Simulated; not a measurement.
## The 2H-CrSTe monolayer between two gates

Wanted: Fermi level and gate voltage of the 2H-CrSTe monolayer as it is charged.

Program: an electronic-structure code. Level of theory: plane-wave DFT, r2SCAN-D4, built-in PAW. Results are calculated unless marked as measured.

## Step 1: Starting point

The cell holds 3 atoms: 1 Te, 1 Cr and 1 S. Cell: a = 3.365 Å, b = 3.365 Å, c = 37.174 Å, α = 90.0°, β = 90.0°, γ = 120.0°. Vacuum lies along c.

## Step 2: Relaxation

The starting cell is a guess, so the in-plane lattice and the atoms are relaxed first, with the slab cut off from its images along the normal.

input.yaml

```yaml
crystal:
  lattice:
    - [3.365, 0.0, 0.0]
    - [-1.6825, 2.9141754837, 0.0]
    - [0.0, 0.0, 37.1736110956]
  atoms:
    - { symbol: Te, position: [0.3333333333, 0.6666666667, 0.4586586962] }
    - { symbol: Cr, position: [0.0, 0.0, 0.507180115] }
    - { symbol: S, position: [0.3333333333, 0.6666666667, 0.5413413038] }
  periodic: [true, true, false]
kpoints:
  mp_grid: { grid: [12, 12, 1] }
hamiltonian:
  xc: r2scan
  dispersion: d4
scf:
  occupations: { method: fermi_dirac, width: 0.05 }
  convergence: { dr2_threshold: 1.0e-09 }
relax:
  f_tol: 0.004
  max_steps: 90
  cell: {}
output:
  write_potential: true
  write_density: true
  volumetric_format: npy
```

Started as:

```bash
dft run input.yaml --threads 4 --pin off --max-ram 12288MiB --backend cpu --events-out ev --progress --plain --runs-dir out
```

Numbers of over 12 decimals in the logs are rounded to 6 here.

What it wrote:

```text
Warning: relax.cell: scf.convergence.dr2_threshold = 1e-9 eV is looser than the 1.7552142292e-10 eV advised for a relaxation that steers and ends on the stress (1e-10 eV for each atom of the cell: 3, times the square of relax.cell.stress_2d_tol = 0.05 N/m over 13.1 Å (the atoms' height at the walk's start and 5 Å past either face), 3.824e-2 GPa, over a crystal's default 0.05). What an SCF threshold leaves in a stress goes as its square root, and in the free energy as the threshold itself, and one threshold admits the most on a small cell: [figures from the program's tests cut] Set scf.convergence.dr2_threshold to 1.7552142292e-10 eV or tighter. [rest of the remark cut]
Engine: dft, aarch64-unknown-linux-gnu
Pseudopotentials: kind: paw
Pseudopotential: Te, paw, valence charge 16, recommended cutoff 500 eV (meta_gga), Te.paw
Pseudopotential: Cr, paw, valence charge 14, recommended cutoff 500 eV (meta_gga), Cr.paw
Pseudopotential: S, paw, valence charge 6, recommended cutoff 500 eV (meta_gga), S.paw
Functional definition: r2SCAN
  parameter k0 = 0.174
  parameter k1 = 0.065
  parameter a1 = 4.9479
  exchange = r2scan_x(k0 = k0, k1 = k1, a1 = a1)
  correlation = r2scan_c
Crystal: 3 atoms, lattice volume = 364.532 Å³
Basis set: ecut = 500 eV, 9219 PW (Γ), exchange–correlation on 100×100×1152 points (64 copies of the dense FFT grid, shifted against one another)
Bands: 22, of which v1, the nominal top of the filled ones, is band 18 counted from 1 (17 counted from 0)
Symmetry: 6 space group operations
Space group: P3m1 (ITA 156), of the structure as read, at distance tolerance 7.1e-5 Å
k-points: 19 of 144 (time reversal used)
Non-local potential: Te, projectors of the file, l = 0: 2, l = 1: 2, l = 2: 2, l = 3: 2
Non-local potential: Cr, projectors of the file, l = 0: 3, l = 1: 2, l = 2: 3, l = 3: 1
Non-local potential: S, projectors of the file, l = 0: 2, l = 1: 2, l = 2: 2
PAW form: soft (Blöchl's): semilocal exchange-correlation on the pseudo side does not see the compensation charge
PAW frozen core: Te, regenerated for the run's functional (the file was generated under x = pbe(κ = 0.804, μ = 0.219515), c = pbe(β = 0.066725))
PAW frozen core: Cr, regenerated for the run's functional (the file was generated under x = pbe(κ = 0.804, μ = 0.219515), c = pbe(β = 0.066725))
PAW frozen core: S, regenerated for the run's functional (the file was generated under x = pbe(κ = 0.804, μ = 0.219515), c = pbe(β = 0.066725))
PAW one-centre angular grid: Te, 590 points (default); XC on 160 Gauss nodes
PAW one-centre angular grid: Cr, 590 points (default); XC on 160 Gauss nodes
PAW one-centre angular grid: S, 302 points (default); XC on 160 Gauss nodes
Initial density: superposition of atomic densities (neutral atoms: chi_scale 0, normalization atom), corrected by the library's trained network
Initial wavefunctions: pseudopotential atomic-orbital guess
Functional: x = r2scan, c = r2scan; τ floored in thin density (d = 2e-4 eV/Å³)
SCF iter   1: F=—  HF=-11284.281077 eV  |F-HF|=—  |Δ(HF+E_count)|=         —  Δρ=8.15e-3  dr2=4.07e-1  dr2_τ=2.69e-2  ethr=1.77e-3  ⟨swp⟩=17.0  Hψ=3771  notcnv=0
preconditioner: auto → LDOS  [metal: Δε(μ)=0.098 eV  Ē_g=6.861 eV  σ=0.050 eV  W_gap=0.45  n_scr=20 (ndim 8)  ℏωp=8.3 eV  f_vac=0.805  D(μ)=1.48/eV (n_scr^D=10)  β→1.0]
SCF iter   2: F=—  HF=-11284.746216 eV  |F-HF|=—  |Δ(HF+E_count)|=   4.65e-1  Δρ=2.81e-2  dr2=7.04e0  dr2_τ=8.47e-2  ethr=1.13e-3  ⟨swp⟩=4.4  Hψ=1153  notcnv=0  recentre
SCF iter   3: F=—  HF=-11284.288635 eV  |F-HF|=—  |Δ(HF+E_count)|=   4.58e-1  Δρ=3.65e-3  dr2=8.41e-2  dr2_τ=1.10e-3  ethr=1.13e-3  ⟨swp⟩=5.4  Hψ=1199  notcnv=0
SCF iter   4: F=—  HF=-11284.285296 eV  |F-HF|=—  |Δ(HF+E_count)|=   3.34e-3  Δρ=2.55e-4  dr2=3.61e-4  dr2_τ=2.30e-5  ethr=2.34e-4  ⟨swp⟩=3.0  Hψ=777  notcnv=0
SCF iter   5: F=—  HF=-11284.285338 eV  |F-HF|=—  |Δ(HF+E_count)|=   4.21e-5  Δρ=9.68e-5  dr2=3.73e-5  dr2_τ=1.92e-6  ethr=1.00e-6  ⟨swp⟩=4.4  Hψ=1113  notcnv=0
SCF iter   6: F=—  HF=-11284.285373 eV  |F-HF|=—  |Δ(HF+E_count)|=   3.45e-5  Δρ=4.44e-5  dr2=8.14e-6  dr2_τ=2.70e-7  ethr=1.04e-7  ⟨swp⟩=4.0  Hψ=1019  notcnv=0
SCF iter   7: F=—  HF=-11284.285381 eV  |F-HF|=—  |Δ(HF+E_count)|=   7.96e-6  Δρ=1.39e-5  dr2=1.17e-6  dr2_τ=3.84e-8  ethr=2.26e-8  ⟨swp⟩=3.3  Hψ=833  notcnv=0
SCF iter   8: F=—  HF=-11284.285450 eV  |F-HF|=—  |Δ(HF+E_count)|=   6.92e-5  Δρ=4.97e-6  dr2=1.02e-7  dr2_τ=5.38e-9  ethr=3.24e-9  ⟨swp⟩=3.0  Hψ=767  notcnv=0
SCF iter   9: F=—  HF=-11284.285450 eV  |F-HF|=—  |Δ(HF+E_count)|=   3.50e-8  Δρ=1.19e-6  dr2=4.88e-9  dr2_τ=2.40e-10  ethr=2.82e-10  ⟨swp⟩=3.1  Hψ=807  notcnv=0
SCF iter  10: F=-11284.285450 eV  HF=-11284.285450 eV  |F-HF|=1.35e-9  |Δ(HF+E_count)|=   8.00e-9  Δρ=3.08e-7  dr2=3.56e-10  dr2_τ=1.35e-11  ethr=2.78e-12  ⟨swp⟩=13.5  Hψ=3631  notcnv=0
SCF 1 converged in 10 iterations: F = -11284.285450 eV  dr2 = 3.56e-10
  greatest PAW one-centre occupation: 1.000 electrons in one spin orbital (limit 2), on the Cr atom at site 1 (counted from 0), in its partial waves of l = 0
relax step   1: F+E_penalty+E_count = -11284.28545003 eV  Δ(F+E_penalty+E_count) = +0.000e0 eV  max|allowed force component| = 4.722e-1 eV/Å  Δτ_max = 0.0000 Å  P = -3.175 N/m  Ω = 364.532 Å³  fix = [c, alpha, beta]  reactions: c -0.000 N/m  (10 SCF iters, accepted)
Crystal: 3 atoms, lattice volume = 345.784 Å³
Basis set: ecut = 500 eV, 8637 PW (Γ), exchange–correlation on 100×100×1152 points (64 copies of the dense FFT grid, shifted against one another)
Initial density: handed on by an earlier stage of this run
Initial wavefunctions: those handed on with the density
iter 1 solved again at ethr=1.17e-4 eV; its pass at ethr=3.10e-3 eV (dr2=4.21e-2 eV) is discarded
SCF iter   1: F=—  HF=-11284.238522 eV  |F-HF|=—  |Δ(HF+E_count)|=         —  Δρ=2.94e-3  dr2=4.32e-2  dr2_τ=1.17e-1  ethr=1.17e-4  ⟨swp⟩=3.0  Hψ=3916  notcnv=0
preconditioner: auto → LDOS  [insulator: Δε(μ)=0.183 eV  Ē_g=7.007 eV  σ=0.050 eV  W_gap=0.72  n_scr=22 (ndim 8)  ℏωp=8.5 eV  f_vac=0.804  D(μ)=0.28/eV (n_scr^D=4)  ε∞_Penn≈2.5  β→1.0]
SCF iter   2: F=—  HF=-11284.427500 eV  |F-HF|=—  |Δ(HF+E_count)|=   1.89e-1  Δρ=6.23e-3  dr2=5.94e-1  dr2_τ=5.13e-3  ethr=1.17e-4  ⟨swp⟩=3.7  Hψ=1074  notcnv=0  recentre
SCF iter   3: F=—  HF=-11284.363839 eV  |F-HF|=—  |Δ(HF+E_count)|=   6.37e-2  Δρ=1.20e-3  dr2=3.08e-2  dr2_τ=1.48e-4  ethr=1.17e-4  ⟨swp⟩=4.1  Hψ=1228  notcnv=0
SCF iter   4: F=—  HF=-11284.362411 eV  |F-HF|=—  |Δ(HF+E_count)|=   1.43e-3  Δρ=1.02e-3  dr2=5.59e-3  dr2_τ=1.03e-4  ethr=8.56e-5  ⟨swp⟩=2.6  Hψ=601  notcnv=0
[...]
SCF iter   6: F=—  HF=-11284.362852 eV  |F-HF|=—  |Δ(HF+E_count)|=   2.66e-6  Δρ=4.57e-5  dr2=9.45e-6  dr2_τ=2.58e-7  ethr=2.32e-7  ⟨swp⟩=3.2  Hψ=730  notcnv=0
SCF iter   7: F=—  HF=-11284.362837 eV  |F-HF|=—  |Δ(HF+E_count)|=   1.48e-5  Δρ=2.31e-5  dr2=2.78e-6  dr2_τ=3.53e-8  ethr=2.63e-8  ⟨swp⟩=2.2  Hψ=615  notcnv=0
SCF iter   8: F=—  HF=-11284.362906 eV  |F-HF|=—  |Δ(HF+E_count)|=   6.95e-5  Δρ=4.61e-6  dr2=7.13e-8  dr2_τ=3.60e-9  ethr=7.72e-9  ⟨swp⟩=3.3  Hψ=794  notcnv=0
SCF iter   9: F=—  HF=-11284.362906 eV  |F-HF|=—  |Δ(HF+E_count)|=   9.05e-9  Δρ=1.09e-6  dr2=4.40e-9  dr2_τ=2.54e-10  ethr=1.98e-10  ⟨swp⟩=3.3  Hψ=932  notcnv=0
SCF iter  10: F=-11284.362906 eV  HF=-11284.362906 eV  |F-HF|=1.46e-10  |Δ(HF+E_count)|=   4.95e-9  Δρ=3.78e-7  dr2=4.94e-10  dr2_τ=2.07e-11  ethr=2.78e-12  ⟨swp⟩=13.3  Hψ=3321  notcnv=0
SCF 3 converged in 10 iterations: F = -11284.362906 eV  dr2 = 4.94e-10
relax step   3: F+E_penalty+E_count = -11284.36290620 eV  Δ(F+E_penalty+E_count) = -3.357e-4 eV  max|allowed force component| = 2.165e-1 eV/Å  Δτ_max = 0.0288 Å  P = +0.100 N/m  Ω = 339.614 Å³  energy of the carried Pulay correction = +1.127e-3 eV  fix = [c, alpha, beta]  reactions: c +0.000 N/m  (10 SCF iters, accepted)
[...]
relax step   4: F+E_penalty+E_count = -11284.36577255 eV  Δ(F+E_penalty+E_count) = -2.866e-3 eV  max|allowed force component| = 2.897e-2 eV/Å  Δτ_max = 0.0153 Å  P = -0.075 N/m  Ω = 342.079 Å³  energy of the carried Pulay correction = +1.012e-3 eV  fix = [c, alpha, beta]  reactions: c -0.000 N/m  (10 SCF iters, accepted)
[...]
relax step   5: F+E_penalty+E_count = -11284.36581403 eV  Δ(F+E_penalty+E_count) = -4.148e-5 eV  max|allowed force component| = 1.246e-2 eV/Å  Δτ_max = 0.0006 Å  P = -0.034 N/m  Ω = 341.935 Å³  energy of the carried Pulay correction = +1.019e-3 eV  fix = [c, alpha, beta]  reactions: c -0.000 N/m  (7 SCF iters, accepted)
[...]
relax step   6: F+E_penalty+E_count = -11284.36582892 eV  Δ(F+E_penalty+E_count) = -1.489e-5 eV  max|allowed force component| = 6.911e-5 eV/Å  Δτ_max = 0.0004 Å  P = -0.000 N/m  Ω = 341.792 Å³  energy of the carried Pulay correction = +1.025e-3 eV  fix = [c, alpha, beta]  reactions: c -0.000 N/m  (7 SCF iters, accepted)
Basis set: ecut = 500 eV, 8589 PW (Γ), exchange–correlation on 96×96×1152 points (64 copies of the dense FFT grid, shifted against one another)
Initial wavefunctions: pseudopotential atomic-orbital guess (no wavefunctions were taken with the density)
iter 1 solved again at ethr=4.70e-7 eV; its pass at ethr=3.10e-3 eV (dr2=1.69e-4 eV) is discarded
SCF iter   1: F=—  HF=-11284.364935 eV  |F-HF|=—  |Δ(HF+E_count)|=         —  Δρ=3.26e-5  dr2=4.85e-7  dr2_τ=9.91e-7  ethr=4.70e-7  ⟨swp⟩=5.8  Hψ=5519  notcnv=0
SCF iter   2: F=—  HF=-11284.364952 eV  |F-HF|=—  |Δ(HF+E_count)|=   1.75e-5  Δρ=4.28e-5  dr2=8.66e-6  dr2_τ=1.62e-7  ethr=1.35e-9  ⟨swp⟩=4.3  Hψ=1150  notcnv=0
SCF iter   3: F=—  HF=-11284.364953 eV  |F-HF|=—  |Δ(HF+E_count)|=   6.14e-7  Δρ=6.09e-5  dr2=2.07e-5  dr2_τ=4.17e-7  ethr=1.35e-9  ⟨swp⟩=3.8  Hψ=914  notcnv=0  recentre
SCF iter   4: F=—  HF=-11284.364951 eV  |F-HF|=—  |Δ(HF+E_count)|=   1.36e-6  Δρ=3.16e-6  dr2=3.77e-7  dr2_τ=2.89e-9  ethr=1.35e-9  ⟨swp⟩=3.4  Hψ=968  notcnv=0
SCF iter   5: F=—  HF=-11284.364951 eV  |F-HF|=—  |Δ(HF+E_count)|=   2.60e-8  Δρ=1.07e-6  dr2=2.70e-9  dr2_τ=4.85e-10  ethr=1.05e-9  ⟨swp⟩=2.1  Hψ=525  notcnv=0
SCF iter   6: F=-11284.364951 eV  HF=-11284.364951 eV  |F-HF|=2.58e-9  |Δ(HF+E_count)|=   1.72e-8  Δρ=5.04e-7  dr2=9.83e-10  dr2_τ=5.58e-11  ethr=2.78e-12  ⟨swp⟩=17.0  Hψ=4024  notcnv=0
SCF 7 converged in 6 iterations: F = -11284.364951 eV  dr2 = 9.83e-10
relax step   7: F+E_penalty+E_count = -11284.36495136 eV  Δ(F+E_penalty+E_count) = +8.776e-4 eV  max|allowed force component| = 1.916e-4 eV/Å  Δτ_max = 0.0000 Å  P = -0.008 N/m  Ω = 341.792 Å³  fix = [c, alpha, beta]  reactions: c -0.000 N/m  stress off target by 8.05e-3 N/m on what of the cell is left free  SCF on the basis re-selected at this cell (its energy is not comparable with the rows above)  (6 SCF iters)
basis re-selected at this cell: Δ(F+E_penalty+E_count) = +8.776e-4 eV, ΔP = -0.008 N/m vs the last step (what re-selecting the basis moved, of the pressure what is left beyond the Pulay correction that the steps carried, after the strain that the cell walked since its last selection, with what the two solves' SCF thresholds leave and, on support functions, any second-order correction that the steps lacked; it is no measure of the basis error at this ecutwfc). The dense FFT grid was sized anew with the basis: this SCF ran on 24×24×288 points, the steps before it on 25×25×288, so part of this shift can come from that change (see relax.cell in the input reference). [rest of the remark cut]
WARN: The output density's exchange-correlation potential varies sharply where the density is thin. Do not read a vacuum level from v_tot or v_xc, or from such a field of the output density. On a cell that repeats whose density bears no net charge and no dipole along the vacuum's axis use v_es (v_loc + v_h of the components); under efield.dipole_correction with no amplitude use v_es + v_field, which holds any externa [...]
SCF converged after 6 iterations
Free energy (F): -11284.364951 eV
Harris-Foulkes:  -11284.364951 eV  (|F-HF|=2.58e-9)
Internal energy: -11284.363318 eV  (E = F + TS)
E sigma→0 (E₀):  -11284.364135 eV
Entropy (-TS):   -0.001633 eV (-0.544 meV/atom)
Fermi energy:    -4.932893 eV
--- Per-component energies (eV) ---
  E_band       = -1079.449978
  E_kinetic    = 632.941011
  E_local      = -102399.782076  (includes V_loc(G=0)·N_el)
  E_nonlocal   = -202.484877
  E_hartree    = 50958.642289
  E_xc         = -344.932342
  E_vxc        = -407.222778  (∫ρ·V_xc dr)
  E_paw        = -6498.854880  (= ΣΔE_a)
  E_vpaw       = -644.285358  (= ΣTr[D̂ρ^β])
  E_aug_tail   = 0.000191  (compensation charges beyond the density's cutoff)
  E_vtau       = 24.101403  (kinetic-family band-sum trace: ∫τ·v_τ [+ j·A + Jᵃ·Aᵃ] dr)
  E_ewald      = 46570.576249
  E_disp       = -0.371646  (pairwise vdW)
  E_core_change = -0.097239  (= ΣΔE_core)
  E_smearing   = -0.001633  (= −TS)
  E_closure    = 0.000000  (closes the sum)
  Σ components = -11284.364951   (vs F -11284.364951, Δ=0.00e0)
--- Forces (eV/Å), atoms counted from 1 ---
  atom   1  Te    -0.00000000    -0.00000000    -0.00019758
  atom   2  Cr     0.00000000     0.00000000    -0.00000275
  atom   3  S      0.00000000    -0.00000000     0.00018240
  max |Σ_I F_I| component: 1.79e-5 eV/Å
--- 2D stress c σ (N/m, compression-positive) ---
       -0.008045       0.000000      -0.000000
        0.000000      -0.008045      -0.000000
       -0.000000      -0.000000      -0.000000
  P = ½ c Tr σ = -0.0080 N/m
--- Band table (eV; the first three rows and the last of 19) ---
  k-point 0: bands = [... 14 lower, -7.7201, -6.1538, -6.1538, -5.0757, -2.7769, -2.7769, -1.3998, -1.3998]
  k-point 1: bands = [... 14 lower, -7.6206, -6.2978, -6.2210, -5.1107, -2.9869, -2.8068, -2.1734, -1.6181]
  k-point 2: bands = [... 14 lower, -7.5747, -6.7965, -6.3520, -5.2952, -3.5405, -3.2082, -3.0197, -1.9701]
  k-point 18: bands = [... 14 lower, -8.9840, -8.8923, -6.9782, -5.5804, -4.7997, -3.8434, -3.5815, -2.0866]
  the weakly bound empty levels are not read free of the cell's end (no_gap_told)
--- Relaxed structure (6 steps of the walk, 6 accepted, 1 SCFs on fresh bases) ---
  F+E_penalty+E_count = -11284.36495136 eV   max|allowed force component| = 1.916e-4 eV/Å   (the final SCF, on the basis selected at the relaxed cell)
  cell:  # Å, volume = 341.7917 Å³
    - [3.258352, 0, 0]
    - [-1.629176, 2.821816, 0]
    - [0, 0, 37.1736110956]
  atoms:
    - { symbol: Te, position: [0.333333, 0.666667, 0.458080] }
    - { symbol: Cr, position: [-6.298356067201847e-19, -3.700743415524894e-17, 0.506410] }
    - { symbol: S, position: [0.333333, 0.666667, 0.542690] }
```

Run time: 68 s. Hardware: 4 threads of Arm Neoverse V2, shared host; peak memory 1.3 GiB; 4.4 min of CPU time.

This run has no spin polarisation, although Cr can carry a moment.

Step by step:

| step | energy less that of the first step (eV) | largest force component (eV/Å) | volume (Å³) |
| --- | --- | --- | --- |
| 1 | 0.0000 | 0.4722 | 364.53 |
| 2 | -0.0771 | 0.1131 | 345.78 |
| 3 | -0.0775 | 0.2165 | 339.61 |
| 4 | -0.0803 | 0.0290 | 342.08 |
| 5 | -0.0804 | 0.0125 | 341.93 |
| 6 | -0.0804 | 0.0001 | 341.79 |
| 7* | -0.0795 | 0.0002 | 341.79 |

Relaxation steps marked * repeat the geometry before them on a plane-wave basis chosen anew for their cell, so energy and pressure can jump there.

Forces are held to the 6 operations that the run works with; a distortion that breaks them can't arise in this run.

| cell as run | before | after | change |
| --- | --- | --- | --- |
| a (Å) | 3.365 | 3.258 | -3.2 % |
| b (Å) | 3.365 | 3.258 | -3.2 % |

The atoms that moved most (Å, along periodic axes as changes of fractional coordinates times the final cell, across vacuum about the mean position):

| atom | dx | dy | dz | length |
| --- | --- | --- | --- | --- |
| S3 | 0.000 | 0.000 | 0.050 | 0.050 |
| Cr2 | 0.000 | 0.000 | -0.029 | 0.029 |
| Te1 | 0.000 | 0.000 | -0.022 | 0.022 |

Final coordinates:

```xyz
3
Lattice="3.2584 0.0000 0.0000 -1.6292 2.8218 0.0000 0.0000 0.0000 37.1736" Properties=species:S:1:pos:R:3
Te    0.0000    1.8812   17.0285
Cr    0.0000    0.0000   18.8251
S     0.0000    1.8812   20.1738
```

Numbers from this step:

- energy at zero smearing: -11284.3641 eV

The lattice constant a goes from 3.365 to 3.258 Å.

[end of part 1 of 3]

[Logs are printed without paths, hosts, clocks, repeated set-up lines and the standing remarks that a program may print on its own settings, such as how far it seeks lower states.]

[Hosts, paths, dates, database ids (printed as entryN), source tags and the programs' standing remarks are cut or masked in the printed files.]

[Maps of the electrostatic potential energy from the program leave out the sawtooth potential of an applied field or a dipole correction, so their vacuum need not be flat; planar profiles and work functions include it.]
